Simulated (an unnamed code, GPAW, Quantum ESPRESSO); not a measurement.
# VN2: valence-band photoemission, part 2 of 10

What would valence photoemission of VN2 look like, and what sets its shape?

unnamed code, Quantum ESPRESSO 7.5 and GPAW 26.7.0; DFT, PBE, plane-wave PAW, default files, scalar-relativistic (the session's first sound run).

So far: The structure; The base run.

**2. The base run (continued)**

The intensity has structure finer than the step of the table below, so its rows give means over 1 eV, whole bins alone (the curve runs from -23.3 to 1.43 eV). Peaks (eV: height): V L-alpha -12.9: 18.1, -3.1: 99.8, -0.4: 45.9; N K -13.0: 32.7, -8.5: 80.9, -5.1: 99.6, -2.9: 84.7; N K, E along x -20.2: 26.0, -13.0: 48.6, -9.1: 79.4, -5.1: 103; N K, E along y -20.2: 26.0, -13.0: 48.6, -9.1: 79.4, -5.1: 103; N K, E along z -8.4: 100, -4.8: 113, -3.0: 175.

Shapes are the site's partial DOS without matrix elements, which overweights lines from ligand s bands. Table of intensity by emission energy less the core level's binding energy, zero at the Fermi level; means over each step; values in % of the unpolarised maximum:

```csv
emission energy less the core level's binding energy (eV),V L-alpha,N K,"N K, E along x","N K, E along y","N K, E along z"
-22,0.197,0.754,1.07,1.07,0.115
-21,1.63,7.78,11.2,11.2,1.01
-20,5.93,15.8,22.7,22.7,1.89
-19,1.58,3.71,5.41,5.41,0.306
-18,0.238,0.283,0.373,0.373,0.103
-17,0.196,0.205,0.251,0.251,0.113
-16,0.242,0.248,0.304,0.304,0.136
-15,0.476,0.598,0.810,0.810,0.174
-14,3.13,7.38,10.9,10.9,0.346
-13,14.3,26.8,39.7,39.7,0.865
-12,3.41,5.51,7.97,7.97,0.585
-11,0.960,1.38,1.41,1.41,1.31
-10,5.67,21.0,22.5,22.5,18.0
-9,15.8,70.7,75.7,75.7,60.8
-8,17.1,71.2,64.6,64.6,84.3
-7,15.9,51.2,45.9,45.9,61.8
-6,27.9,69.2,71.8,71.8,63.9
-5,45.4,89.2,86.8,86.8,94.1
-4,58.0,61.3,51.0,51.0,82.0
-3,90.8,77.7,39.1,39.1,155
-2,44.7,31.3,26.9,26.9,40.1
-1,38.5,13.4,15.4,15.4,9.42
0,30.5,5.80,5.86,5.86,4.99
```

Window up to 11.9 eV. Shell moments, by row:

```csv
element,shell,occupied states an atom,centre of occupied part (eV),rms width of occupied part (eV),centre up to the window's top (eV),rms width up to the window's top (eV)
V,4s,0.3916,-12.96,6.341,2.652,11.79
V,4p*,0.1916,-7.27,5.242,6.229,7.434
V,3d,3.654,-4.552,3.811,-0.5862,3.942
N,2s,1.491,-15.65,4.873,-10.74,10.08
N,2p,3.891,-6.797,4.086,-2.986,6.696
```

Electrostatic potential energy in the ab plane of the conventional cell at fractional z = 0.000, with atoms of N within 0.2 Å of it. With pseudopotentials it is smooth inside the atoms' cores, unlike the true potential.

Ten even steps from '0' (-54 eV) to '9' (17 eV), each cell a mean:
```
99983016889999
99972005999999
99984237999999
89998789999645
69999999997301
58999999997200
65689999998534
40159999999987
30049999999998
52369999999999
87799997558999
99999984015999
99999983005999
99997565347999
```
Columns run along a (4.3 Å; values clipped at the 3rd and 97th percentile), rows up along b (4.3 Å), edges of the conventional cell, whose origin can differ from the input's. Atoms in or near the plane, at fractional coordinates: N at (0.12, 0.38), N at (0.38, 0.88), N at (0.88, 0.62), N at (0.62, 0.12).

ELF in the ab plane of the conventional cell at fractional z = 0.000, with atoms of N within 0.2 Å of it. It is the smooth field of the valence electrons, not physical close to the nuclei.

Values, 14 rows by 14 columns, each cell a mean:
```
0.22 0.23 0.51 0.80 0.71 0.38 0.50 0.74 0.62 0.55 0.50 0.33 0.21 0.21
0.25 0.20 0.47 0.76 0.61 0.24 0.38 0.65 0.42 0.20 0.16 0.20 0.31 0.34
0.50 0.21 0.28 0.60 0.67 0.61 0.71 0.72 0.34 0.10 0.20 0.46 0.67 0.70
0.71 0.30 0.12 0.31 0.60 0.76 0.80 0.63 0.26 0.20 0.47 0.66 0.73 0.81
0.68 0.38 0.13 0.12 0.28 0.47 0.51 0.35 0.20 0.40 0.70 0.61 0.36 0.53
0.67 0.53 0.38 0.30 0.21 0.20 0.23 0.21 0.22 0.51 0.80 0.65 0.25 0.37
0.81 0.67 0.68 0.71 0.50 0.25 0.22 0.23 0.23 0.44 0.75 0.77 0.58 0.66
0.66 0.37 0.53 0.81 0.70 0.34 0.21 0.22 0.20 0.23 0.41 0.54 0.57 0.70
0.58 0.25 0.36 0.73 0.67 0.31 0.21 0.30 0.34 0.25 0.16 0.16 0.28 0.57
0.77 0.65 0.61 0.66 0.46 0.20 0.33 0.64 0.71 0.59 0.33 0.12 0.16 0.54
0.75 0.80 0.70 0.47 0.20 0.16 0.50 0.80 0.77 0.71 0.62 0.33 0.16 0.41
0.44 0.51 0.40 0.20 0.10 0.20 0.55 0.65 0.41 0.46 0.71 0.59 0.25 0.23
0.23 0.22 0.20 0.26 0.34 0.42 0.62 0.58 0.25 0.41 0.77 0.71 0.34 0.20
0.23 0.21 0.35 0.63 0.72 0.65 0.74 0.79 0.58 0.65 0.80 0.64 0.30 0.22
```
Columns run along a (4.3 Å), rows up along b (4.3 Å), edges of the conventional cell, whose origin can differ from the input's. Atoms in or near the plane, at fractional coordinates: N at (0.12, 0.38), N at (0.38, 0.88), N at (0.88, 0.62), N at (0.62, 0.12).

Valence density in the ab plane of the conventional cell at fractional z = 0.000, with atoms of N within 0.2 Å of it. It is the smooth field of the valence electrons, not physical close to the nuclei.

Values in e/Å³, 14 rows by 14 columns, each cell a mean:
```
0.3 0.3 0.5 1.3 2.7 3.3 2.9 2.0 1.2 0.9 0.6 0.4 0.3 0.3
0.3 0.3 0.5 1.4 3.0 3.6 3.3 1.7 0.7 0.3 0.3 0.3 0.4 0.4
0.5 0.3 0.4 0.9 2.0 3.0 2.7 1.2 0.4 0.2 0.3 0.6 0.8 0.8
0.9 0.4 0.2 0.4 0.9 1.4 1.3 0.7 0.3 0.3 0.6 1.4 2.2 2.0
1.5 0.5 0.3 0.2 0.4 0.5 0.5 0.4 0.3 0.4 1.2 2.6 3.5 3.2
1.9 0.9 0.5 0.4 0.3 0.3 0.3 0.3 0.3 0.5 1.4 3.0 3.5 3.1
2.1 1.9 1.5 0.9 0.5 0.3 0.3 0.4 0.3 0.5 1.0 1.9 2.6 2.5
2.5 3.1 3.2 2.0 0.8 0.4 0.3 0.3 0.3 0.3 0.4 0.7 1.0 1.5
2.6 3.5 3.5 2.2 0.8 0.4 0.3 0.4 0.4 0.3 0.3 0.3 0.4 1.0
1.9 3.0 2.6 1.4 0.6 0.3 0.4 0.7 0.9 0.7 0.4 0.2 0.3 0.7
1.0 1.4 1.2 0.6 0.3 0.3 0.6 1.4 2.3 1.9 1.0 0.4 0.3 0.4
0.5 0.5 0.4 0.3 0.2 0.3 0.9 2.4 3.5 3.2 1.9 0.7 0.3 0.3
0.3 0.3 0.3 0.3 0.4 0.7 1.2 2.6 3.3 3.5 2.3 0.9 0.4 0.3
0.4 0.3 0.4 0.7 1.2 1.7 2.0 2.3 2.6 2.4 1.4 0.7 0.4 0.3
```
Columns run along a (4.3 Å), rows up along b (4.3 Å), edges of the conventional cell, whose origin can differ from the input's. Atoms in or near the plane, at fractional coordinates: N at (0.12, 0.38), N at (0.38, 0.88), N at (0.88, 0.62), N at (0.62, 0.12).

The spectra weight each projected shell by its atomic cross section (Dirac–Hartree–Slater) and angular factor, for unpolarised light with the analyser at 54.7° from the beam. Broadening, on top of any smearing of the DOS itself: a Gaussian of 0.2 eV and a Lorentzian of 0.1 eV plus 0 times the binding energy (full widths), Fermi edge at 300 K. Curves are cut 10 eV under the photon energy, above any shell that the free atom's threshold puts out of reach, or at the lower edge of the window: 11.2 eV at 21.2 eV, 23.3 eV at 60 eV, 23.3 eV at 1486.7 eV and 23.3 eV at 8047.8 eV. A star in tables and legends marks shells that hold the states left over by the projection (0.6 % of the filled ones), a stand-in for orbitals that the files don't project on. Dipole terms alone, which is rough above 3 keV; no background, satellites or final-state effects.

How the area divides among the shells (%):

```csv
shell,21.2 eV,60 eV,1486.7 eV,8047.8 eV
V 4s,0.0,0.2,3.9,14.2
V 3d,24.0,44.1,19.9,3.1
N 2s,0.0,11.6,67.3,80.4
N 2p,75.9,44.1,8.4,1.9
```

Cross sections used, in Mb an electron:

```csv
shell,21.2 eV,60 eV,1486.7 eV,8047.8 eV
V 4s,0.075,0.045,2.5e-4,5.5e-6
V 3d,2.0,1.3,1.4e-4,1.3e-7
N 2s,-,0.42,5.8e-4,4.1e-6
N 2p,3.1,0.61,2.8e-5,3.6e-8
```

The starting moments died away, so the state found is non-magnetic. At the Fermi level the DOS is 2.59 states/eV a cell, and on the broadened curves V 3d holds 83 % of the total there.

**3. With a Hubbard U**

This step: DFT, PBE+U, plane-wave PAW, default files, scalar-relativistic (unnamed code).

Semilocal functionals spread d and f electrons too much; a Hubbard U localises them.

File input.yaml:

```yaml
crystal:
  lattice:
    - [-2.15075, 2.15075, 2.49135]
    - [2.15075, -2.15075, 2.49135]
    - [2.15075, 2.15075, -2.49135]
  atoms:
    - { symbol: V, position: [0.75, 0.75, 0.0], spin: 2.0 }
    - { symbol: V, position: [0.25, 0.25, 0.0], spin: 2.0 }
    - { symbol: "N", position: [0.3849, 0.1151, 0.5] }
    - { symbol: "N", position: [0.8849, 0.3849, 0.2698] }
    - { symbol: "N", position: [0.6151, 0.8849, 0.5] }
    - { symbol: "N", position: [0.1151, 0.6151, 0.7302] }
magnetization:
  spin_polarized: true
kpoints:
  mp_grid: { grid: [8, 8, 8] }
  band_path:
    path:
      - [[0.0, 0.0, 0.0], [0.0, 0.0, 0.5], [0.25, 0.25, 0.25], [0.0, 0.5, 0.0], [0.0, 0.0, 0.0], [0.5, 0.5, -0.5], [0.436316, 0.563684, -0.436316]]
      - [[-0.436316, 0.436316, 0.436316], [0.0, 0.0, 0.0]]
      - [[0.0, 0.0, 0.5], [-0.372632, 0.372632, 0.5]]
      - [[0.5, 0.5, -0.372632], [0.5, 0.5, -0.5]]
    npoints: 10
scf:
  occupations: { method: fermi_dirac, width: 0.02 }
  n_extra_bands: 16
hamiltonian:
  xc: pbe
  pseudopotentials: { kind: paw }
  hubbard: [{ species: V, l: d, u_eff: 3.25 }]
output:
  forces: true
  stress: true
  dos:
    projected: true
    de: 0.05
    e_range: [-36, 12]
    nscf_kmesh: { grid: [14, 14, 14] }
  fatbands: true
```

Launch:

```bash
$ dft run input.yaml --threads 4 --pin off --max-ram 8192MiB --backend cpu --events-out ev --progress --plain --runs-dir out
```

Numbers of over 12 decimals in the logs are rounded to 6 here.

The log of the run:

```text
V: projections on atomic orbitals take those of the free atom [Ne] 3s2 3p6 3d3 4s2, of charge +0.00 (hamiltonian.pseudopotentials.projection_atoms); the dataset's partial waves leave at most 5.8e-7 of an orbital's norm unspanned inside its sphere
N: projections on atomic orbitals take those of the free atom [He] 2s2 2p3, of charge +0.00 (hamiltonian.pseudopotentials.projection_atoms); the dataset's partial waves leave at most 9.3e-9 of an orbital's norm unspanned inside its sphere
[...]
Crystal: 6 atoms, lattice volume = 46.097 Å³
Basis set: ecut = 420 eV, 873 PW (Γ), exchange–correlation on 54×54×54 points (8 copies of the dense FFT grid, shifted against one another)
Bands: 39, of which v1, the nominal top of the filled ones, is band 23 counted from 1 (22 counted from 0)
Symmetry: 16 space group operations
[...]
k-points: 59 of 512
[...]
Starting moments: Σ|m| = 4 μB on 2 of 6 sites
[...]
SCF iter   1: F=—  HF=-7355.138835 eV  |F-HF|=—  |Δ(HF+E_count)|=         —  Δρ=7.99e-2 (↑5.32e-2 ↓7.99e-2)  dr2=4.05e0  dr2_m=1.04e0  M=1.869 μB ∫|m|=3.507 μB  β_m=0.30  ethr=3.10e-3  ⟨swp⟩=5.3  Hψ=16329  notcnv=0  defer=69
[...]
SCF iter  10: F=—  HF=-7355.394331 eV  |F-HF|=—  |Δ(HF+E_count)|=   1.90e-2  Δρ=1.13e-2 (↑1.13e-2 ↓1.02e-2)  dr2=8.64e-4  dr2_m=4.86e-2  M=1.196 μB ∫|m|=2.186 μB  β_m=0.30  ethr=1.07e-6  ⟨swp⟩=2.2  Hψ=6506  notcnv=0  defer=920
[...]
spin-set hold released at iteration 10 (site moments contracting): the magnetisation degrees of freedom join the quasi-Newton model from the next iteration; the mixer history was flushed
SCF iter  11: F=—  HF=-7355.409931 eV  |F-HF|=—  |Δ(HF+E_count)|=   1.56e-2  Δρ=1.08e-2 (↑1.08e-2 ↓9.83e-3)  dr2=1.40e-3  dr2_m=4.43e-2  M=1.132 μB ∫|m|=2.080 μB  β_m=0.32  ethr=1.07e-6  ⟨swp⟩=2.2  Hψ=6104  notcnv=0  defer=920
[...]
SCF iter  28: F=-7355.562042 eV  HF=-7355.562042 eV  |F-HF|=1.46e-11  |Δ(HF+E_count)|=   3.72e-9  Δρ=2.21e-7 (↑1.72e-7 ↓2.21e-7)  dr2=1.31e-11  dr2_m=1.28e-11  M=-0.000 μB ∫|m|=0.000 μB  ethr=2.90e-12  ⟨swp⟩=1.0  Hψ=11648  notcnv=0
SCF 1 converged in 28 iterations: F = -7355.562042 eV  dr2 = 1.31e-11
[...]
Symmetry: 8 space group operations
k-points: 59 of 512 (time reversal used)
[...]
SCF iter   1: F=—  HF=-7355.562042 eV  |F-HF|=—  |Δ(HF+E_count)|=         —  Δρ=2.19e-7 (↑1.72e-7 ↓2.19e-7)  dr2=1.31e-11  dr2_m=1.26e-11  M=-0.000 μB ∫|m|=0.000 μB  ethr=1.35e-10  ⟨swp⟩=1.0  Hψ=40080  notcnv=0
eigensolver tolerance schedule: the retry pair's looser diagonalisation over-reported the residual by 4771.58 of it (diagonalisation noise at 0.42 of the residual, at the tolerance the schedule requests for it); recorded, not acted on — ethr = c·dr2/N_el stays at c = 1.0e-1
[...]
SCF iter   2: F=—  HF=-7355.999356 eV  |F-HF|=—  |Δ(HF+E_count)|=   4.37e-1  Δρ=2.24e-3 (↑2.24e-3 ↓2.16e-3)  dr2=2.26e-3  dr2_m=1.53e-3  M=0.000 μB ∫|m|=2.139 μB  ethr=8.98e-6  ⟨swp⟩=1.0  Hψ=19149  notcnv=0
[...]
SCF iter   6: F=-7356.000803 eV  HF=-7356.000803 eV  |F-HF|=7.66e-9  |Δ(HF+E_count)|=  2.29e-10  Δρ=3.53e-6 (↑3.28e-6 ↓3.53e-6)  dr2=1.60e-8  dr2_m=2.42e-9  M=-0.000 μB ∫|m|=2.199 μB  ethr=3.51e-11  ⟨swp⟩=1.0  Hψ=13439  notcnv=0
SCF 2 converged in 6 iterations: F = -7356.000803 eV  dr2 = 1.60e-8
[...]
SCF iter   2: F=-7356.000803 eV  HF=-7356.000803 eV  |F-HF|=5.90e-9  |Δ(HF+E_count)|=   1.07e-9  Δρ=3.14e-6 (↑3.14e-6 ↓3.06e-6)  dr2=9.53e-9  dr2_m=1.37e-9  M=0.000 μB ∫|m|=2.199 μB  ethr=3.48e-11  ⟨swp⟩=4.2  Hψ=12111  notcnv=0
SCF 3 converged in 2 iterations: F = -7356.000803 eV  dr2 = 9.53e-9
k-points: 95 of 512
[...]
SCF iter   3: F=-7355.562100 eV  HF=-7355.562100 eV  |F-HF|=5.81e-9  |Δ(HF+E_count)|=   6.23e-6  Δρ=6.23e-6 (↑6.20e-6 ↓6.23e-6)  dr2=3.41e-8  dr2_m=9.90e-9  M=-0.000 μB ∫|m|=0.076 μB  ethr=2.17e-10  ⟨swp⟩=2.0  Hψ=19853  notcnv=0
SCF 4 converged in 3 iterations: F = -7355.562100 eV  dr2 = 3.41e-8
an SCF from an earlier converged SCF that another search, or another magnetic order, replaced, along what its orbitals showed of its open shells (or to have them read), with 8 of the crystal's symmetry operations given up (95 k-points in place of 59), reached no lower state that the run goes on to. This is no proof of a minimum
WARN: the starting moments were not kept: 1 of 2 ended reversed and 1 kept their direction, counting a site from 0.1 of the cell's largest site moment. The largest reversed, site 0 (counted from 0, in the order of the report's site_moments_mub), started with +2.0 μB and closes at -8.3e-1 μB in its sphere. The net magnetisation is 1.2e-7 μB in size, at most 0.1 of the 4 μB that the starting moments add up to as vector [...]
NSCF: frozen V_eff on 94 k-points
[...]
SCF converged after 2 iterations
Magnetization: 0.0000 μB (23.0000 up, 23.0000 down)
Absolute magnetization: 2.2064 μB (∫|ρ↑−ρ↓|, with the PAW one-centre terms)
[...]
Per-site moments (μB) at R_I (Å): [(-0.832769, 0.878732), (0.832770, 0.878732), (6.227749073294306e-10, 0.577649), (6.2277489670454e-10, 0.577649), (6.227748217741164e-10, 0.577649), (6.227748123041786e-10, 0.577649)]
Free energy (F): -7356.000803 eV
[...]
Internal energy: -7356.000750 eV  (E = F + TS)
E sigma→0 (E₀):  -7356.000777 eV
Entropy (-TS):   -0.000054 eV (-0.009 meV/atom)
Fermi energy:    16.880029 eV
[...]
--- Forces (eV/Å), atoms counted from 1 ---
  atom   1  V      0.00000000     0.00000000     0.00000000
  atom   2  V     -0.00000000     0.00000000     0.00000000
  atom   3  N     -0.24217418     0.24217418     0.00000000
  atom   4  N      0.24217418     0.24217418    -0.00000000
  atom   5  N      0.24217418    -0.24217418    -0.00000000
  atom   6  N     -0.24217418    -0.24217418     0.00000000
  max |Σ_I F_I| component: 2.78e-17 eV/Å
--- Stress (GPa, compression-positive) ---
        5.623998       0.000000       0.000000
        0.000000       5.623998       0.000000
        0.000000       0.000000      11.385018
  P = ⅓ Tr σ = 7.5443 GPa (75.443 kbar)
--- Band table (eV; the first three rows and the last of 118) ---
  k-point 0 ↑: bands = [... 19 lower, 14.0950, 14.8042, 14.8465, 14.8465, 18.3361, 18.6421, 18.6421, 19.3299, ... 12 higher]
  k-point 1 ↑: bands = [... 19 lower, 13.8783, 14.5303, 14.7911, 15.0642, 18.2842, 18.5460, 18.6004, 19.2118, ... 12 higher]
  k-point 2 ↑: bands = [... 19 lower, 13.4054, 14.2088, 14.8066, 15.4293, 17.9455, 18.3787, 18.8135, 19.0604, ... 12 higher]
  k-point 58 ↓: bands = [... 19 lower, 15.4997, 15.4997, 16.1719, 16.7825, 17.2179, 17.9084, 18.1073, 19.6161, ... 12 higher]
Occupation matrices written to <dir>
```

Run time: 35 s. Hardware: 4 threads of INTEL XEON PLATINUM 8581C at 2.30GHz (Emerald Rapids), shared host; peak memory 1.2 GiB; 2.1 min of CPU time.

This step gave:

| Property | Result |
| --- | --- |
| free energy | -7356.0008 eV |
| Fermi energy | 16.88 eV |
| absolute magnetization | 2.206 μB |
| site moments | -0.8328, 0.8328, 6.23e-10, 6.23e-10, 6.23e-10, 6.23e-10 μB |
| symmetry operations | 8 |
| pressure | 7.544 GPa |
| gap on the k-mesh | 0.1661 eV |
| zero of energy | valence-band maximum |
| share of occupied states in no projected shell | 0.0064 of the occupied states in the window |
| gap on the path | 0.0316 eV |
| least direct gap on the path | 0.059 eV |
| valence top on path | 0.106 eV |

The electronic bands at the labelled points (eV, zero at the valence-band maximum; # counts the bands kept):

```csv
point,up #12,up #13,up #14,up #15,down #12,down #13,down #14,down #15
Γ,-1.95,-1.95,1.54,1.85,-1.95,-1.95,1.54,1.85
halfway,-1.99,-1.37,1.15,1.58,-1.99,-1.37,1.15,1.58
X,-2.11,-0.71,0.85,1.75,-2.11,-0.71,0.85,1.75
halfway,-1.57,-1.17,0.99,1.98,-1.57,-1.17,0.99,1.98
P,-2.56,-0.49,1.38,1.50,-2.56,-0.49,1.38,1.50
halfway,-2.37,-0.55,1.41,1.45,-2.37,-0.55,1.41,1.45
N,-2.26,-0.60,1.33,1.40,-2.26,-0.60,1.33,1.40
halfway,-1.73,-1.46,1.36,1.46,-1.73,-1.46,1.36,1.46
Γ,-1.95,-1.95,1.54,1.85,-1.95,-1.95,1.54,1.85
halfway,-1.21,-1.04,0.94,1.55,-1.21,-1.04,0.94,1.55
M,-0.62,-0.01,0.42,1.11,-0.62,-0.01,0.42,1.11
halfway,-0.63,0.01,0.39,1.12,-0.63,0.01,0.39,1.12
S,-0.65,0.08,0.23,1.18,-0.65,0.08,0.23,1.18
jump to S0,-0.65,0.08,0.23,1.18,-0.65,0.08,0.23,1.18
halfway,-1.92,-1.32,1.03,1.48,-1.92,-1.32,1.03,1.48
Γ,-1.95,-1.95,1.54,1.85,-1.95,-1.95,1.54,1.85
jump to X,-2.11,-0.71,0.85,1.75,-2.11,-0.71,0.85,1.75
halfway,-1.85,-0.79,1.01,1.07,-1.85,-0.79,1.01,1.07
R,-0.68,-0.02,0.17,1.26,-0.68,-0.02,0.17,1.26
jump to G,-0.68,-0.02,0.17,1.26,-0.68,-0.02,0.17,1.26
halfway,-0.64,0.03,0.34,1.13,-0.64,0.03,0.34,1.13
M,-0.62,-0.01,0.42,1.11,-0.62,-0.01,0.42,1.11
```

Of the projections kept (V s, V d, N s, N p, not projected), the largest for each band there; the rest of the weight can lie on other orbitals:

```csv
point,up #12,up #13,up #14,up #15,down #12,down #13,down #14,down #15
Γ,N p 0.88,N p 0.88,V d 0.91,V d 0.93,N p 0.88,N p 0.88,V d 0.91,V d 0.93
X,V d 0.57,N p 0.96,V d 0.85,V d 0.98,V d 0.57,N p 0.96,V d 0.85,V d 0.98
P,V d 0.50,V d 0.59,V d 0.80,V d 0.77,V d 0.50,V d 0.59,V d 0.80,V d 0.77
N,N p 0.57,V d 0.59,V d 0.75,V d 0.66,N p 0.57,V d 0.59,V d 0.75,V d 0.66
Γ,N p 0.88,N p 0.88,V d 0.91,V d 0.93,N p 0.88,N p 0.88,V d 0.91,V d 0.93
M,V d 0.63,V d 0.90,V d 0.63,V d 0.57,V d 0.63,V d 0.90,V d 0.63,V d 0.57
```

Maxima picked by a test of local sharpness, so broad peaks and shoulders can be missing; peaks within 0.45 eV of a curve's cut are left out. Valence peaks, by row:

```csv
photon energy (eV),binding energy (eV),height (% of the maximum within 13 eV),main shell,its share (%)
21.2,7.666,68.39,N 2p,94.73
21.2,4.216,100,N 2p,86.58
21.2,2.066,99.24,N 2p,81.19
21.2,0.8159,56.05,N 2p,74.72
40.8,19.37,20.01,N 2s,60.84
40.8,12.17,33.86,N 2s,46.13
40.8,7.666,58.63,N 2p,83.85
40.8,4.116,95.32,N 2p,67.66
40.8,2.066,100,N 2p,60.86
40.8,0.7659,61.5,N 2p,50.69
250,19.37,51.84,N 2s,89.54
250,12.17,73.64,N 2s,80.84
250,7.566,40.21,N 2p,42.92
250,3.966,88.06,V 3d,69.51
250,2.066,100,V 3d,76.19
250,0.7659,71.9,V 3d,81.94
1487,19.42,76.66,N 2s,95.67
1487,12.17,100,N 2s,94.17
1487,7.566,21.3,N 2s,57.82
1487,4.216,29.49,V 3d,44.27
1487,2.166,26.77,V 3d,67.83
1487,0.7659,19.89,V 3d,70.71
8048,19.42,77.99,N 2s,91.39
8048,12.17,100,N 2s,91.51
8048,4.366,17.18,N 2s,62.58
8048,0.7659,6.733,N 2s,39.54
```

Spectra as before, but with a recipe of its own (widths, and in some runs the light), which changes peak heights and what is resolved: Gaussian 0.45 eV, Lorentzian 0.1 eV plus 0.08 times the binding energy, linear light, analyser at 0°, Fermi edge at 20 K; some photon energies differ too.

[end of part 2 of 10]

[Logs are printed without paths, hosts, clocks, repeated set-up lines and the standing remarks that a program may print on its own settings, such as how far it seeks lower states.]

[Hosts, paths, dates, database ids (printed as entryN), source tags and the programs' standing remarks are cut or masked in the printed files.]

[Maps of the electrostatic potential energy from the unnamed code leave out the sawtooth potential of an applied field or a dipole correction, so their vacuum need not be flat; work functions include it.]

[Peak lists hold at most the 14 tallest peaks of each spectrum; further lines can be left out.]
